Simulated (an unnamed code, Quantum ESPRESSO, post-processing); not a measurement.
# Calculated records

**Ballistic transmission: 4 layers of Pd in Mo(110), on the host's sites**

The cell holds 20 atoms: 16 Mo and 4 Pd. Its edges and angles: a = 3.160 Å, b = 2.737 Å, c = 44.414 Å, α = 90.0°, β = 90.0°, γ = 54.7°. It derives from Mo. Regions: left lead, 8 atoms (8 Mo); channel, 4 atoms (4 Pd); right lead, 8 atoms (8 Mo). The structure is stacked along c, and the current runs across the ab planes.

* method: plane-wave DFT, PBEsol, GBRV ultrasoft pseudopotentials (and 3 further levels or steps)
* program: Quantum ESPRESSO 7.5, the unnamed code and post-processing
* settings of one run: cutoff 40 Ry, smearing, Marzari-Vanderbilt smearing, smearing width 0.01 Ry, SCF threshold 1.00e-7 Ry, gbrv-pbesol-1.5 potentials, 9×11×1 k-mesh, mpi ranks 4, pools 4, omp threads 1, 4 layers
* notes: Points with over 2.5 times the mean carry 68 % of T, so the mean leans on few points, and the mesh was not tested. The geometry is as built, not relaxed, and the leads are short.
* conductance from T at the Fermi level, a cell (G₀ = 2e²/h): 0.395 G₀
* conductance per area: 434 S/μm²
* lead channels per spin: 0.97
* the same conductance by the unnamed code: 0.390 G₀

The junction conducts 0.395 G₀ a cell at the Fermi level (PBEsol, GBRV ultrasoft). At the Fermi level the junction passes 41 % of what the leads offer.

Wall times in the study that this comes from, which may hold more runs than are used here (PBEsol, Mo4Pd, 20 atoms), on shared hosts:

| program | run | k-mesh | cutoff | hardware | wall time |
| --- | --- | --- | --- | --- | --- |
| unnamed code | SCF and transmission | 9×11×1 | 420 eV | 4 threads of Arm Neoverse V1 | 72 s |

Each time is that of one step. Some steps read the files of earlier runs, which need not all be listed here.

[Hosts, paths, dates, database ids (printed as entryN), source tags and the programs' standing remarks are cut or masked in the printed files.]

[Maps of the electrostatic potential energy from the unnamed code leave out the sawtooth potential of an applied field or a dipole correction, so their vacuum need not be flat; planar profiles and work functions include it.]
